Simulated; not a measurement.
## Band gap of In2S3 (alpha (ferroelectric) quintuple layer) from density functionals to GW

Which level of theory is worth its cost for the gap of In2S3 (alpha (ferroelectric) quintuple layer)?

Method: density functionals, hybrids and G0W0, plane waves, PAW.

This is a report of a sequence of runs, with most program output left out.

In doubt: masses and optical values from hybrid runs of this build are listed as unsure (step 7), which bears on the screening that GW takes from such a start.

## Step 1: The structure

The cell holds 5 atoms: 3 S and 2 In. Cell: a = 3.928 Å, b = 3.928 Å, c = 36.000 Å, α = 90.0°, β = 90.0°, γ = 120.0°. Vacuum lies along c.

The structure was relaxed with PBE. The runs that relaxed it are not among those shown. The default PAW set here is soft_2. Its files were made with PBE. The Coulomb interaction is cut off across the vacuum.

## Step 2: PBE on the 6×6×1 mesh

Levels along a band path, at the cheap level, show where the edges lie and whether the meshes to come will hold them.

This step: DFT, PBE, plane waves, PAW.

Contents of input.yaml:

```yaml
crystal:
  lattice:
    - [3.9280832381, 0.0, 0.0]
    - [-1.9640416191, 3.4018198724, 0.0]
    - [0.0, 0.0, 36.0]
  atoms:
    - { symbol: S, position: [0.0, 0.0, 0.5887208904] }
    - { symbol: In, position: [0.3333333333, 0.6666666667, 0.5569093653] }
    - { symbol: S, position: [0.3333333333, 0.6666666667, 0.489955579] }
    - { symbol: In, position: [0.6666666667, 0.3333333333, 0.4447571059] }
    - { symbol: S, position: [0.0, 0.0, 0.4112791096] }
  periodic: [true, true, false]
kpoints:
  mp_grid: { grid: [6, 6, 1] }
  band_path:
    path:
      - [0, 0, 0]
      - [0.5, 0, 0]
      - [0.3333333333333, 0.3333333333333, 0]
      - [0, 0, 0]
    npoints: 10
hamiltonian:
  xc: pbe
scf:
  occupations: { method: fermi_dirac, width: 0.02 }
  n_extra_bands: 5
output:
  eigenvalues: true
  forces: true
  stress: true
  write_density: true
  write_potential: true
  elf: true
  volumetric_format: npy
```

Command:

```
$ dft run input.yaml --threads 8 --pin off --max-ram 17510MiB --backend cpu --events-out ev --progress --plain --runs-dir out
```

Elapsed: 2.8 s, on 8 threads of Intel Xeon 6975P-C (Granite Rapids), shared host; peak memory 1.1 GiB; 18 s of CPU time.

Numbers from this step:

```yaml
filled_bands: 22
gap: 1.163 eV
valence_top_at: k = (0.000, 0.167, 0.000)
conduction_bottom_at: Γ
least_direct_gap: 1.239 eV
cell_height: 36 Å
thickness_between_outer_atoms: 6.388 Å
ionisation_potential_top_face: 5.628 eV
electron_affinity_top_face: 4.465 eV
```

The gap is indirect, with the least direct gap 0.08 eV higher.

## Step 3: PBE+SOC on the 6×6×1 mesh

The many-body steps leave out spin-orbit coupling, so its effect is taken from a two-component run, with twice the bands.

This step: DFT, PBE with spin-orbit coupling, plane waves, PAW.

Changes to input.yaml since step 2:

```diff
@@ -25,3 +25,6 @@
   occupations: { method: fermi_dirac, width: 0.02 }
-  n_extra_bands: 5
+  n_extra_bands: 10
+magnetization:
+  noncollinear: true
+  spin_orbit: true
 output:
```

Elapsed: 22 s, on 8 threads; peak memory 3.1 GiB; 2.5 min of CPU time.

Numbers from this step:

- filled bands: 44
- gap: 1.162 eV
- valence top at: k = (0.000, 0.167, 0.000)
- conduction bottom at: Γ
- least direct gap: 1.213 eV
- cell height: 36 Å
- thickness between outer atoms: 6.388 Å
- ionisation potential (top face): 5.625 eV
- electron affinity (top face): 4.463 eV

The gap is that of PBE.

## Step 4: HSE06 on the 3×3×1 mesh

HSE06 mixes in a quarter of exact exchange at short range. Exchange couples all pairs of k points, which makes a full band path dear, so levels are read on the mesh and at chosen points.

This step: DFT, HSE06, plane waves, PAW.

Contents of input.yaml:

```yaml
crystal:
  lattice:
    - [3.9280832381, 0.0, 0.0]
    - [-1.9640416191, 3.4018198724, 0.0]
    - [0.0, 0.0, 36.0]
  atoms:
    - { symbol: S, position: [0.0, 0.0, 0.5887208904] }
    - { symbol: In, position: [0.3333333333, 0.6666666667, 0.5569093653] }
    - { symbol: S, position: [0.3333333333, 0.6666666667, 0.489955579] }
    - { symbol: In, position: [0.6666666667, 0.3333333333, 0.4447571059] }
    - { symbol: S, position: [0.0, 0.0, 0.4112791096] }
  periodic: [true, true, false]
kpoints:
  mp_grid: { grid: [3, 3, 1] }
  band_path:
    path:
      - [0.0, 0.0, 0.0]
      - [0.5, 0.0, 0.0]
      - [0.3333333333, 0.3333333333, 0.0]
      - [0.0, 0.1666666667, 0.0]
    npoints: 1
hamiltonian:
  xc: hse06
scf:
  occupations: { method: fixed }
  n_extra_bands: 5
  convergence: { dr2_threshold: 1.0e-10 }
output:
  eigenvalues: true
  write_density: true
  write_potential: true
  elf: true
  volumetric_format: npy
```

It took 31 s on 8 threads; peak memory 1.3 GiB.

Numbers from this step:

```yaml
gap: 2.019 eV
valence_top_at: k = (0.000, 0.167, 0.000)
conduction_bottom_at: Γ
least_direct_gap: 2.077 eV
ionisation_potential_top_face: 6.130 eV
electron_affinity_top_face: 4.111 eV
```

The gap stands +0.86 eV against PBE.

## Step 5: PBE0 on the 3×3×1 mesh

PBE0 keeps its quarter of exact exchange at all distances, which suits crystals with ε∞ near 4 best.

This step: DFT, PBE0, plane waves, PAW.

Changes to input.yaml since step 4:

```diff
@@ -22,3 +22,3 @@
 hamiltonian:
-  xc: hse06
+  xc: pbe0
 scf:
@@ -26,3 +26,2 @@
   n_extra_bands: 5
-  convergence: { dr2_threshold: 1.0e-10 }
 output:
```

Run time: 42 s. Hardware: 8 threads; peak memory 1.3 GiB; 3.3 min of CPU time.

Numbers from this step:

```yaml
gap: 2.708 eV
valence_top_at: k = (0.000, 0.167, 0.000)
conduction_bottom_at: Γ
least_direct_gap: 2.775 eV
ionisation_potential_top_face: 6.483 eV
electron_affinity_top_face: 3.775 eV
```

The gap stands +1.55 eV against PBE.

## Step 6: G0W0@PBE, 6×6×1 mesh, 572 empty bands, screening to 65 eV

Now the one-shot GW correction: screening in the RPA, then the self-energy of the levels asked for.

This step: G0W0 on PBE, plane waves, PAW.

Contents of input.yaml:

```yaml
crystal:
  lattice:
    - [3.9280832381, 0.0, 0.0]
    - [-1.9640416191, 3.4018198724, 0.0]
    - [0.0, 0.0, 36.0]
  atoms:
    - { symbol: S, position: [0.0, 0.0, 0.5887208904] }
    - { symbol: In, position: [0.3333333333, 0.6666666667, 0.5569093653] }
    - { symbol: S, position: [0.3333333333, 0.6666666667, 0.489955579] }
    - { symbol: In, position: [0.6666666667, 0.3333333333, 0.4447571059] }
    - { symbol: S, position: [0.0, 0.0, 0.4112791096] }
  periodic: [true, true, false]
kpoints:
  mp_grid: { grid: [6, 6, 1] }
hamiltonian:
  xc: pbe
scf:
  occupations: { method: fixed }
  convergence: { dr2_threshold: 1.0e-10 }
gw:
  n_empty_bands: 572
  ecut_chi: 65.0
  qp_bands: [v2, c2]
  qp_kpoints: band_edges
  screening: { model: contour_deformation }
```

It took 2.8 min on 8 threads; peak memory 13 GiB.

Numbers from this step:

```yaml
bands_summed: 594
plane_waves_in_the_screening_matrix: 605
g0w0_gap_on_the_mesh: 2.320 eV
k_of_the_valence_top: 0, 0.1667, 0
k_of_the_conduction_bottom: 0, 0, 0
starting_gap_on_the_mesh: 1.163 eV
least_direct_g0w0_gap_on_the_computed_points: 2.390 eV
```

The gap on the mesh goes from 1.16 eV to 2.32 eV, a correction of +1.16 eV. Between the two edge states, bare exchange in place of the xc potential would open the gap by 6.11 eV, and correlation takes back 4.95 eV.

## Step 7: G0W0@HSE06, 6×6×1 mesh, 266 empty bands, screening to 39 eV

One-shot GW remembers its start. Another functional's orbitals and levels show by how much. Bands and cutoff are not those of the step before, so part of the change comes from them.

This step: G0W0 on HSE06, plane waves, PAW.

Changes to input.yaml since step 6:

```diff
@@ -15,9 +15,8 @@
 hamiltonian:
-  xc: pbe
+  xc: hse06
 scf:
   occupations: { method: fixed }
-  convergence: { dr2_threshold: 1.0e-10 }
 gw:
-  n_empty_bands: 572
-  ecut_chi: 65.0
+  n_empty_bands: 266
+  ecut_chi: 39.0
   qp_bands: [v2, c2]
```

Run time: 4.8 min. Hardware: 8 threads; peak memory 7.6 GiB.

This step gave:

- bands summed: 288
- plane waves in the screening matrix: 217
- G0W0 gap on the mesh: 2.734 eV
- k of the valence top: 0, 0.1667, 0
- k of the conduction bottom: 0, 0, 0
- starting gap on the mesh: 1.970 eV
- least direct G0W0 gap on the computed points: 2.779 eV

Against the run with 6×6×1 mesh, 572 empty bands, screening to 65 eV on PBE, the gap moves by +0.41 eV, while the start moved by +0.81 eV.

## Step 8: All levels together

Times are wall times on 8 threads of Intel Xeon 6975P-C (Granite Rapids), shared host, good to a factor of about two. G0W0 rows are gaps on the mesh, lowered by the amount that the mesh misses the start's edges, a rough step that assumes the same correction there, and left as they are where G0W0 moved an edge. Each GW time includes its own self-consistent start, and the row with a band path holds that path's cost.

```csv
level,mesh,"empty bands, cutoff",gap (eV),least direct gap (eV),time
PBE,6×6×1,-,1.16,1.24,2.8 s
PBE+SOC,6×6×1,-,1.16,1.21,22 s
HSE06,3×3×1,-,2.02,2.08,31 s
PBE0,3×3×1,-,2.71,2.78,42 s
G0W0@PBE,6×6×1,"572, 65 eV",2.32,-,2.8 min
G0W0@HSE06,6×6×1,"266, 39 eV",2.73,-,4.8 min
```

## Step 9: What came out

```json
{"PBE": "1.16 eV", "PBE+SOC": "1.16 eV", "HSE06": "2.02 eV", "PBE0": "2.71 eV", "G0W0@PBE": "2.32 eV (594 bands)", "G0W0@HSE06": "2.73 eV (288 bands)", "how G0W0 is read": "gap on the mesh, lowered by the amount that the mesh misses the start's edges, a rough step that assumes the same correction there", "known limits": "not at the basis limit; coarse mesh for a sheet; no spin-orbit coupling"}
```

No functional comes within 0.25 eV of G0W0@PBE. Of the functionals, HSE06 lies nearest G0W0@PBE (−0.30 eV), at 0.19 times its time. The G0W0 values span 0.41 eV over their starting points, which themselves span 0.81 eV; the highest and lowest are at different counts of bands, so the spread is not like for like. PBE0 lies 0.69 eV above HSE06, from the long-range exchange that HSE06 screens away. Spin-orbit coupling changes the PBE gap by −0.001 eV; only rows marked SOC hold it. The G0W0 rows differ in bands and cutoff, so their differences hold a basis part of either sign. Bands and cutoff are finite, so the gap is not at the basis limit. The miss can reach some tenths of an eV and take either sign; the mesh is an error of its own. Mesh or cutoff lie under what a gap needs, so these runs test behaviour and cost; their gaps are not to be quoted. The mesh in the plane is coarse for a sheet; gap and any exciton binding can still move on denser ones.

[Paths, hosts, dates, memory and timing lines, banners, echoed tables and standing remarks are left out of the program output.]

[Logs are printed without paths, hosts, clocks, repeated set-up lines and the standing remarks that a program may print on its own settings, such as how far it seeks lower states.]

[Runs of the session that timed out or met a known fault of the program may be left out.]

[Cells called generated may have been cut or substituted from an entry of the Crystallography Open Database or the Materials Project.]

[Hosts, paths, dates, database ids (printed as entryN), source tags and the programs' standing remarks are cut or masked in the printed files.]
